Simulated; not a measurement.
# Pd(111) / 1 layer Ir(111) / Pd(111): conductance against the functional, part 2 of 2

Wanted: the least effort in the functional that serves for the transmission of Pd(111) / 1 layer Ir(111) / Pd(111).

unnamed code; plane-wave DFT, LDA, PAW files; ballistic transport by layer matching (Landauer), zero bias (the session's first sound run).

So far, junction conductance per cell (G₀): step 2 (rung 1, LDA) 0.775; step 3 (PBEsol) 0.772; step 4 (PBE) 0.763. Also lead conductance per cell (G₀): step 2 1.37; step 3 1.37; step 4 1.35.

### 5. Rung 4

This rung of a ladder sets the functional to rpbe, with a cutoff of 420 eV.

This step: plane-wave DFT, RPBE, PAW files; ballistic transport by layer matching (Landauer), zero bias.

The input, input.yaml:

```yaml
crystal:
  lattice:
    - [2.7505039575, 0.0, 0.0]
    - [-1.3752519787, 2.3820063004, 0.0]
    - [0.0, 0.0, 20.1258245309]
  atoms:
    - { symbol: Pd, position: [0.0, 0.0, 0.0557934179] }
    - { symbol: Pd, position: [0.3333333333, 0.6666666667, 0.1673802537] }
    - { symbol: Pd, position: [0.6666666667, 0.3333333333, 0.2789670895] }
    - { symbol: Pd, position: [0.0, 0.0, 0.3905539253] }
    - { symbol: Ir, position: [0.3333333333, 0.6666666667, 0.5] }
    - { symbol: Pd, position: [0.6666666667, 0.3333333333, 0.6094460747] }
    - { symbol: Pd, position: [0.0, 0.0, 0.7210329105] }
    - { symbol: Pd, position: [0.3333333333, 0.6666666667, 0.8326197463] }
    - { symbol: Pd, position: [0.6666666667, 0.3333333333, 0.9442065821] }
kpoints:
  mp_grid: { grid: [13, 13, 2] }
hamiltonian:
  xc: rpbe
scf:
  occupations: { method: fermi_dirac, width: 0.1 }
output:
  transmission:
    leads: [[0, 1]]
    kmesh: [20, 20]
    e_range: [-0.27, 0.27]
    de: 0.036
```

On the command line:

```console
$ dft run input.yaml --threads 4 --pin off --max-ram 8192MiB --backend cpu --events-out ev --progress --plain --runs-dir out
```

Numbers of over 12 decimals in the logs are rounded to 6 here.

Output:

```text
[...]
Crystal: 9 atoms, lattice volume = 131.859 Å³
Basis set: ecut = 420 eV, 2605 PW (Γ)
Bands: 97, of which v1, the nominal top of the filled ones, is band 81 counted from 1 (80 counted from 0)
Symmetry: 12 space group operations
[...]
k-points: 42 of 338
[...]
--- Transmission ---
  basis      : 55 plane waves across, 32 finite elements along
  points     : 44, standing for a mesh of 20 x 20
[...]
filled         : 41.1 meV over the level at which it is neutral
    channels       : 1.307500e0 a spin
[...]
slowest decay  : 0.1714 /Å at (0.3500, 0.3000)
  junction   : crystal 0 to crystal 0, 0.70 to 18.58 Å
    transmission   : 7.122384e-1 a spin
[...]
resistance     : 4.8137e-4 Ω µm² beyond half of each lead's own
[key lines of the parts left out:]
SCF converged after 9 iterations
Free energy (F): -67793.087346 eV
Fermi energy:    20.671932 eV
```

Run time: 24 s. Hardware: 4 threads of Intel Xeon Platinum 8375C at 2.90GHz (Ice Lake), shared host; peak memory 0.83 GiB; 80 s of CPU time.

Numbers from this step:

```yaml
free_energy: -67793.0873 eV
energy_at_zero_smearing: -67792.8427 eV
fermi_energy: 20.67 eV
ballistic_conductance_of_the_lead: 1.58e15 S/m²
estimated_errors_of_the_lead_s_conductance: 0, 5.1, 13.9 % (band edges, k-mesh, distance from neutral)
lead_conductance_per_cell: 1.336 G₀
conductance_of_the_junction: 8.98e14 S/m²
junction_conductance_per_cell: 0.7590 G₀
estimated_errors_of_the_junction_s_conductance: 0.4, 0.3, 5.9, 6.8, 12 % (energy step, band edges, k-mesh, leads' steps, distance from neutral)
area_resistance_that_the_stack_adds_contact_term_taken_off_spin_by_spin: 0.4814 fΩ m²
```

The conductance of the junction is 9.0e14 S/m², 0.59 % under the 9.0e14 S/m² of the last finished run, within the error estimates, leads' steps apart, of 12 and 12 %.

### 6. Rung 5, cutoff 500 eV

This rung of a ladder sets the functional to r2scan, with a cutoff of 500 eV.

This step: plane-wave DFT, r2SCAN, PAW files; ballistic transport by layer matching (Landauer), zero bias.

Changes to input.yaml since step 5:

```diff
@@ -18,3 +18,3 @@
 hamiltonian:
-  xc: rpbe
+  xc: r2scan
 scf:
```

Output:

```text
[...]
Crystal: 9 atoms, lattice volume = 131.859 Å³
Basis set: ecut = 500 eV, 3253 PW (Γ), exchange–correlation on 96×96×600 points (64 copies of the dense FFT grid, shifted against one another)
Bands: 97, of which v1, the nominal top of the filled ones, is band 81 counted from 1 (80 counted from 0)
Symmetry: 12 space group operations
[...]
k-points: 42 of 338
[...]
--- Transmission ---
  basis      : 61 plane waves across, 29 finite elements along
  points     : 44, standing for a mesh of 20 x 20
[...]
filled         : 40.1 meV over the level at which it is neutral
    channels       : 1.232500e0 a spin
[...]
slowest decay  : 0.1679 /Å at (0.3500, 0.3000)
  junction   : crystal 0 to crystal 0, 0.70 to 18.58 Å
    transmission   : 7.217463e-1 a spin
[...]
resistance     : 4.7235e-4 Ω µm² beyond half of each lead's own
[key lines of the parts left out:]
SCF converged after 15 iterations
Free energy (F): -67834.657239 eV
Fermi energy:    20.348647 eV
```

Elapsed: 38 s, on 4 threads; peak memory 1.2 GiB.

Numbers from this step:

```yaml
free_energy: -67834.6572 eV
energy_at_zero_smearing: -67834.4275 eV
fermi_energy: 20.35 eV
step_of_the_lead_s_potential: 2.4 meV
ballistic_conductance_of_the_lead: 1.53e15 S/m²
estimated_errors_of_the_lead_s_conductance: 0, 5.3, 13.4 % (band edges, k-mesh, distance from neutral)
lead_conductance_per_cell: 1.297 G₀
conductance_of_the_junction: 8.90e14 S/m²
junction_conductance_per_cell: 0.7522 G₀
estimated_errors_of_the_junction_s_conductance: 0.4, 0, 5.7, 2.6, 9.6 % (energy step, band edges, k-mesh, leads' steps, distance from neutral)
area_resistance_that_the_stack_adds_contact_term_taken_off_spin_by_spin: 0.4723 fΩ m²
```

Per spin. The transmission, zone mean by energy, zero at the Fermi level:

| energy (eV) | transmission, zone mean |
| --- | --- |
| -0.270 | 1.16 |
| -0.234 | 1.19 |
| -0.198 | 1.15 |
| -0.162 | 1.15 |
| -0.126 | 1.08 |
| -0.090 | 0.925 |
| -0.054 | 0.822 |
| -0.018 | 0.762 |
| 0.018 | 0.722 |
| 0.054 | 0.661 |
| 0.090 | 0.652 |
| 0.126 | 0.609 |
| 0.162 | 0.535 |
| 0.198 | 0.535 |
| 0.234 | 0.485 |
| 0.270 | 0.438 |

The conductance of the junction is 8.9e14 S/m², 0.90 % under the 9.0e14 S/m² of the last finished run, within the error estimates, leads' steps apart, of 12 and 9.6 %.

### 7. Cost and result by level

Times are for 4 threads of Intel Xeon Platinum 8375C at 2.90GHz (Ice Lake), shared host. The series side by side:

| no. | rung | conductance of the junction (S/m²) | area resistance that the stack adds (contact term taken off, spin by spin) (fΩ m²) | time | memory (GiB) |
| --- | --- | --- | --- | --- | --- |
| 1 | lda | 9.16e14 | 0.4763 | 33 s | 0.81 |
| 2 | pbesol | 9.13e14 | 0.4770 | 29 s | 0.82 |
| 3 | pbe | 9.03e14 | 0.4791 | 25 s | 0.83 |
| 4 | rpbe | 8.98e14 | 0.4814 | 24 s | 0.83 |
| 5 | r2scan | 8.90e14 | 0.4723 | 38 s | 1.2 |

The runs together. The transmission, zone mean by energy, zero at the Fermi level:

| energy (eV) | lda | pbesol | pbe | rpbe | r2scan |
| --- | --- | --- | --- | --- | --- |
| -0.270 | 1.25 | 1.22 | 1.19 | 1.18 | 1.16 |
| -0.234 | 1.28 | 1.28 | 1.24 | 1.23 | 1.19 |
| -0.198 | 1.23 | 1.22 | 1.21 | 1.21 | 1.15 |
| -0.162 | 1.23 | 1.23 | 1.21 | 1.20 | 1.15 |
| -0.126 | 1.17 | 1.15 | 1.14 | 1.13 | 1.08 |
| -0.090 | 1.04 | 1.03 | 1.03 | 0.999 | 0.925 |
| -0.054 | 0.899 | 0.896 | 0.884 | 0.862 | 0.822 |
| -0.018 | 0.795 | 0.792 | 0.778 | 0.775 | 0.762 |
| 0.018 | 0.717 | 0.716 | 0.715 | 0.712 | 0.722 |
| 0.054 | 0.691 | 0.690 | 0.685 | 0.682 | 0.661 |
| 0.090 | 0.674 | 0.673 | 0.668 | 0.665 | 0.652 |
| 0.126 | 0.647 | 0.644 | 0.635 | 0.629 | 0.609 |
| 0.162 | 0.541 | 0.541 | 0.535 | 0.532 | 0.535 |
| 0.198 | 0.536 | 0.535 | 0.531 | 0.528 | 0.535 |
| 0.234 | 0.494 | 0.492 | 0.479 | 0.476 | 0.485 |
| 0.270 | 0.463 | 0.462 | 0.454 | 0.445 | 0.438 |

### 8. Results

* conductance, functional lda: 0.9161×10¹⁵ S/m²
* conductance, functional pbesol: 0.9129×10¹⁵ S/m²
* conductance, functional pbe: 0.9029×10¹⁵ S/m²
* conductance, functional rpbe: 0.8976×10¹⁵ S/m²
* conductance, functional r2scan: 0.8896×10¹⁵ S/m²

Over the ladder the conductance spans 3.0 %. The choices span 3.0 % in the conductance and a factor of 1.6 in time; none of them is the reference. Spin-orbit coupling is left out, which matters for Ir. The program's error estimates for the conductances, leads' steps apart, run from 9.6 to 13 %. Ir(111) is stretched by 1.3 % in plane to fit Pd(111).

[Logs are printed without paths, hosts, clocks, repeated set-up lines and the standing remarks that a program may print on its own settings, such as how far it seeks lower states.]

[Hosts, paths, dates, database ids (printed as entryN), source tags and the programs' standing remarks are cut or masked in the printed files.]
